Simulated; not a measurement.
# Metal on semiconductor: Si/CeO2/CoSi2, part 4 of 4

Is Si/CeO2/CoSi2 a contact for electrons or for holes? The semiconductor is Si diamond(111), undoped, with its far face capped by hydrogen, and the metal is CoSi2 fluorite(111), with CeO2 fluorite(111) between them (whole trilayers). After relaxation the nearest pair at the metal is Si–O at 1.70 Å, along the normal. The common net has a side of 3.868 Å, which strains the semiconductor by +0.0 %, the layer between by +0.2 % and the metal by +2.1 %, against typed lattice constants near PBE's. The first steps treat the bulk crystals alone.

PBE DFT, plane waves, PAW files (the session's first sound run).

So far. Step 4 (Relaxing the interfaces): The largest force component on a free atom ends at 0.0071 eV/Å. At one or more of this run's solves the program warned of density in the dipole ramp over its bound, where dipole, forces and levels can be off. Step 5 (The contact's transmission, atomic planes in the …): The semiconductor's channels close between -0.45 and +0.20 eV.

## (6) The contact's transmission, atomic planes in the barrier 12, gap between the electrodes 15.41 Å

Level of this step: PBE DFT, plane waves, PAW files; ballistic transmission by layer matching between semi-infinite leads.

System of this step: Si/CeO2/CoSi2. The cell holds 60 atoms: 38 Si, 8 O, 4 Ce, 9 Co and 1 H. Its edges and angles: a = 3.868 Å, b = 3.868 Å, c = 99.824 Å, α = 90.0°, β = 90.0°, γ = 120.0°. Regions: left electrode, 20 atoms (20 Si); barrier, 12 atoms (8 O and 4 Ce); right electrode, 27 atoms (18 Si and 9 Co). Vacuum lies along c.

A thicker layer between them.

input.yaml reads:

```yaml
crystal:
  lattice:
    - [3.868, 0.0, 0.0]
    - [-1.934, 3.3497862618, 0.0]
    - [0.0, 0.0, 99.8236897223]
  atoms:
    - { symbol: Si, position: [0.66666667, 0.33333333, 0.1552737636] }
    - { symbol: Si, position: [0.0, 0.0, 0.1631827931] }
    - { symbol: Si, position: [0.0, 0.0, 0.1869098814] }
    - { symbol: Si, position: [0.33333333, 0.66666667, 0.1948189109] }
    - { symbol: Si, position: [0.33333333, 0.66666667, 0.2185459993] }
    - { symbol: Si, position: [0.66666667, 0.33333333, 0.2264550287] }
    - { symbol: Si, position: [0.66666667, 0.33333333, 0.2501821171] }
    - { symbol: Si, position: [0.0, 0.0, 0.2580911466] }
    - { symbol: Si, position: [0.0, 0.0, 0.2818182349] }
    - { symbol: Si, position: [0.33333333, 0.66666667, 0.2897272644] }
    - { symbol: Si, position: [0.33333333, 0.66666667, 0.3134543528] }
    - { symbol: Si, position: [0.66666667, 0.33333333, 0.3213633822] }
    - { symbol: Si, position: [0.66666667, 0.33333333, 0.3450904706] }
    - { symbol: Si, position: [0.0, 0.0, 0.3529995001] }
    - { symbol: Si, position: [0.0, 0.0, 0.3767265884] }
    - { symbol: Si, position: [0.33333333, 0.66666667, 0.3846356179] }
    - { symbol: Si, position: [0.33333333, 0.66666667, 0.4083627063] }
    - { symbol: Si, position: [0.66666667, 0.33333333, 0.4162717357] }
    - { symbol: Si, position: [0.66666667, 0.33333333, 0.4399696433] }
    - { symbol: Si, position: [0.0, 0.0, 0.4479318381] }
    - { symbol: O, position: [0.0, 0.0, 0.4648177775] }
    - { symbol: Ce, position: [0.33333333, 0.66666667, 0.4778286726] }
    - { symbol: O, position: [0.66666667, 0.33333333, 0.4836666965] }
    - { symbol: O, position: [0.33333333, 0.66666667, 0.5003535764] }
    - { symbol: Ce, position: [0.66666667, 0.33333333, 0.5091823038] }
    - { symbol: O, position: [0.0, 0.0, 0.5175037282] }
    - { symbol: O, position: [0.66666667, 0.33333333, 0.5338089348] }
    - { symbol: Ce, position: [0.0, 0.0, 0.5426376622] }
    - { symbol: O, position: [0.33333333, 0.66666667, 0.5509590867] }
    - { symbol: O, position: [0.0, 0.0, 0.5672642932] }
    - { symbol: Ce, position: [0.33333333, 0.66666667, 0.5738597699] }
    - { symbol: O, position: [0.66666667, 0.33333333, 0.5852548559] }
    - { symbol: Si, position: [0.66666667, 0.33333333, 0.6023301311] }
    - { symbol: Co, position: [0.0, 0.0, 0.6094341389] }
    - { symbol: Si, position: [0.33333333, 0.66666667, 0.6151241702] }
    - { symbol: Si, position: [0.0, 0.0, 0.6310018991] }
    - { symbol: Co, position: [0.33333333, 0.66666667, 0.6383523196] }
    - { symbol: Si, position: [0.66666667, 0.33333333, 0.6457027402] }
    - { symbol: Si, position: [0.33333333, 0.66666667, 0.6615804691] }
    - { symbol: Co, position: [0.66666667, 0.33333333, 0.6689308896] }
    - { symbol: Si, position: [0.0, 0.0, 0.6762813101] }
    - { symbol: Si, position: [0.66666667, 0.33333333, 0.692159039] }
    - { symbol: Co, position: [0.0, 0.0, 0.6995094595] }
    - { symbol: Si, position: [0.33333333, 0.66666667, 0.70685988] }
    - { symbol: Si, position: [0.0, 0.0, 0.7227376089] }
    - { symbol: Co, position: [0.33333333, 0.66666667, 0.7300880294] }
    - { symbol: Si, position: [0.66666667, 0.33333333, 0.7374384499] }
    - { symbol: Si, position: [0.33333333, 0.66666667, 0.7533161788] }
    - { symbol: Co, position: [0.66666667, 0.33333333, 0.7606665994] }
    - { symbol: Si, position: [0.0, 0.0, 0.7680170199] }
    - { symbol: Si, position: [0.66666667, 0.33333333, 0.7838947488] }
    - { symbol: Co, position: [0.0, 0.0, 0.7912451693] }
    - { symbol: Si, position: [0.33333333, 0.66666667, 0.7985955898] }
    - { symbol: Si, position: [0.0, 0.0, 0.8144733187] }
    - { symbol: Co, position: [0.33333333, 0.66666667, 0.8218237392] }
    - { symbol: Si, position: [0.66666667, 0.33333333, 0.8291741597] }
    - { symbol: Si, position: [0.33333333, 0.66666667, 0.8450518886] }
    - { symbol: Co, position: [0.66666667, 0.33333333, 0.8524023091] }
    - { symbol: Si, position: [0.0, 0.0, 0.8597527296] }
    - { symbol: H, position: [0.66666667, 0.33333333, 0.1402472704] }
kpoints:
  mp_grid: { grid: [8, 8, 1] }
scf:
  occupations: { method: fermi_dirac, width: 0.1 }
  max_iter: 150
hamiltonian:
  xc: pbe
efield:
  axis: 3
  dipole_correction: true
output:
  transmission:
    kmesh: [12, 12]
    e_range: [-2.5, 2.5]
    de: 0.05
    leads: [[8, 10], [45, 48]]
  dos: { projected: true, e_range: [-6, 5], de: 0.05 }
  write_potential: true
  write_density: true
  volumetric_format: npy
```

Run with:

```
$ dft run input.yaml --threads 8 --pin off --max-ram 24576MiB --backend cpu --events-out ev --progress --plain --runs-dir out
```

Numbers of over 12 decimals in the logs are rounded to 6 here.

Log:

```text
[...]
Crystal: 60 atoms, lattice volume = 1293.413 Å³
Basis set: ecut = 420 eV, 25485 PW (Γ)
Bands: 261, of which v1, the nominal top of the filled ones, is band 201 counted from 1 (200 counted from 0)
Symmetry: 6 space group operations
[...]
k-points: 10 of 64 (time reversal used)
[...]
SCF iter   1: F=—  HF=-101187.170872 eV  |F-HF|=—  |Δ(HF+E_count)|=         —  Δρ=4.20e-2  dr2=5.10e2  ethr=1.77e-3  p=-0.087 e·Å  D=-1.22e-2 V/Å  ΔV_dip=1.22 eV  dr2_dipole=1.52e2  V_vac-E_F(+/−)=4.85/3.63 eV  ⟨swp⟩=9.4  Hψ=14033  notcnv=0  defer=6
[...]
SCF iter  15: F=-101186.606403 eV  HF=-101186.606403 eV  |F-HF|=3.56e-8  |Δ(HF+E_count)|=   2.83e-8  Δρ=9.49e-7  dr2=6.29e-8  ethr=2.49e-11  p=-0.052 e·Å  D=-7.24e-3 V/Å  ΔV_dip=0.72 eV  dr2_dipole=4.15e-9  V_vac-E_F(+/−)=4.96/4.24 eV  ⟨swp⟩=14.4  Hψ=10284  notcnv=0
SCF 1 converged in 15 iterations: F = -101186.606403 eV  dr2 = 6.29e-8
[...]
transmission: 150 of 1463 steps passed
transmission: 304 of 1463 steps passed
[...]
transmission: 1463 of 1463 steps passed
[...]
SCF converged after 15 iterations
Free energy (F): -101186.606403 eV
[...]
Internal energy: -101185.641595 eV  (E = F + TS)
E sigma→0 (E₀):  -101186.123999 eV
Entropy (-TS):   -0.964808 eV (-16.080 meV/atom)
Fermi energy:    5.882509 eV
Dipole field:    D = -0.007271 V/Å  (p = -0.051971 e·Å, saw-weighted, corrected)
Work function:   Φ+ = 4.9629 eV   Φ− = 4.2370 eV
[...]
--- Band table (eV; the first three rows and the last of 10) ---
  k-point 0: bands = [... 197 lower, 6.2879, 6.3165, 6.3323, 6.3323, 6.3384, 6.3467, 6.3834, 6.3887, ... 56 higher]
  k-point 1: bands = [... 197 lower, 6.2193, 6.2401, 6.2632, 6.2693, 6.2946, 6.3012, 6.3262, 6.3271, ... 56 higher]
  k-point 2: bands = [... 197 lower, 5.7878, 6.0369, 6.0838, 6.0921, 6.1397, 6.1682, 6.1742, 6.1965, ... 56 higher]
  k-point 9: bands = [... 197 lower, 5.1916, 5.3238, 5.4168, 5.4286, 5.4617, 5.4742, 5.9553, 6.0251, ... 56 higher]
--- Transmission ---
  basis      : 121 plane waves across, 77 finite elements along
  points     : 19, standing for a mesh of 12 x 12
[...]
channels       : 0.000000e0 a spin
[...]
slowest decay  : 0.0962 /Å at (0.0000, 0.0000)
[...]
channels       : 1.270833e0 a spin
[...]
slowest decay  : 0.0690 /Å at (0.4167, 0.0833)
  junction   : crystal 0 to crystal 1, 30.50 to 71.35 Å
    transmission   : 0.000000e0 a spin
[...]
```

Run time: 5.1 min. Hardware: 8 threads of Arm Neoverse V2, shared host; peak memory 12 GiB.

Numbers from this step:

- free energy: -101186.6064 eV
- Fermi energy: 5.883 eV
- potential step in the lower lead: 29.1 meV
- work function, upper face: 4.963 eV
- work function, lower face: 4.237 eV
- dipole moment: -0.05197 e·Å
- dipole field: -0.007271 V/Å

One spin. The transmission, zone mean by energy, zero at the Fermi level:

```
energy (eV)  transmission, zone mean
     -2.450                   0.0379
     -2.400                   0.0264
     -2.300                  0.00658
     -2.200                  0.00228
     -2.000                   3.5e-5
     -1.800                   3.7e-6
     -1.600                   9.1e-7
     -1.400                   3.3e-7
     -1.200                   1.1e-7
     -1.000                   4.1e-8
     -0.800                   2.0e-8
     -0.600                   7.9e-9
     -0.400                        0
     -0.200                        0
      0.000                        0
      0.200                        0
      0.400                   0.0301
      0.450                   0.0414
      0.550                   0.0260
      0.600                   0.0147
      0.700                   0.0211
      0.800                   2.4e-4
      1.000                  0.00168
      1.200                   9.1e-6
      1.400                   7.6e-6
      1.600                   9.8e-6
      1.800                   9.7e-6
      2.000                   7.4e-6
      2.200                   7.0e-6
      2.400                   3.3e-5
```

One spin. Open channels, zone mean against energy, zero at the Fermi level:

```
energy (eV)  lower lead  upper lead
     -2.400        1.63        1.15
     -2.200        1.59        1.44
     -2.000        1.47        1.55
     -1.800        1.34        2.10
     -1.600        1.02        1.79
     -1.400       0.771        1.24
     -1.200       0.646        1.72
     -1.000       0.312        1.63
     -0.800       0.271        1.67
     -0.600       0.146        1.94
     -0.400           0        1.79
     -0.200           0        1.60
      0.000           0        1.27
      0.200      0.0417        1.23
      0.400       0.208       0.979
      0.600       0.333       0.986
      0.800       0.583       0.681
      1.000       0.833       0.597
      1.200        1.03       0.639
      1.400        1.40       0.569
      1.600        1.99       0.965
      1.800        2.15       0.965
      2.000        2.28        1.22
      2.200        1.99        1.64
      2.400        1.78        1.83
```

Projected DOS an atom over height of the atomic layer and energy from the Fermi level. Layers: H Si Si Si Si Si Si Si Si Si Si Si Si Si Si Si Si Si Si Si Si O Ce O O Ce O O Ce O O Ce O Si Co Si Si Co Si Si Co Si Si Co Si Si Co Si Si Co Si Si Co Si Si Co Si Si Co Si; projections on atoms miss part of the total, and the computed bands can run out at the top of the range; a column is the mean of 4 neighbouring layers, the last of those left over.

Ten even steps from '_' (0.0 states/eV) to '@' (10.1 states/eV), each cell a mean:
```
______________________________
______________________________
______________________________
____________..::______________
__________==++@@______________
__________--..==______________
______________________________
____________________..________
____________________..____..__
________________..__..____....
________________....::....::..
____________..______..____..__
____________..________________
____________..________________
____________..________________
____________....____..____..__
______________..______________
__________......______________
____________....______________
______________________________
__________..__________________
______________________________
```
Columns: height of the atomic layer (Å) from 16.1 to 84.5 (not evenly spaced); rows upwards: energy from the Fermi level (eV) from -6 to 2.2.

The semiconductor's channels close between -0.45 and +0.20 eV. In the worse lead the potential repeats within 29 meV, which the program flags as too much for a lead, so the lead is short or a field runs through it.

## (7) Results

| Item | Value |
| --- | --- |
| valence edge of the semiconductor lead against the Fermi level, 9 planes | -0.45 eV |
| conduction edge of the semiconductor lead against the Fermi level, 9 planes | +0.20 eV |
| valence edge of the semiconductor lead against the Fermi level, 12 planes | -0.45 eV |
| conduction edge of the semiconductor lead against the Fermi level, 12 planes | +0.20 eV |

**Reading.** The metal's Fermi level lies in the gap of the semiconductor, 0.20 eV under the first conduction channel and 0.45 eV over the last valence one, as read in the lead, away from the contact; bands can bend on the way there. The edges are read from the typed mesh and energy grid, to 0.05 eV at best; the semiconductor's potential still steps by 29 meV a period, so they depend on where the lead is cut. Adding 3 atomic planes to the layer under the metal moves the conduction edge by +0.00 eV, about one grid step or less. The semiconductor is undoped and only a few nanometres thick, with its far face capped by hydrogen. A semilocal functional narrows gaps, and the two barriers add up to the gap, so their sum is too small. No spin-orbit coupling, phonons, disorder or image charges enter; the interfaces are ordered, one cell wide and lattice-matched by strain. Semilocal gaps are too small, which can bring a band edge of the barrier nearer to the Fermi level than it is.

[Logs are printed without paths, hosts, clocks, repeated set-up lines and the standing remarks that a program may print on its own settings, such as how far it seeks lower states.]

[Hosts, paths, dates, database ids (printed as entryN), source tags and the programs' standing remarks are cut or masked in the printed files.]
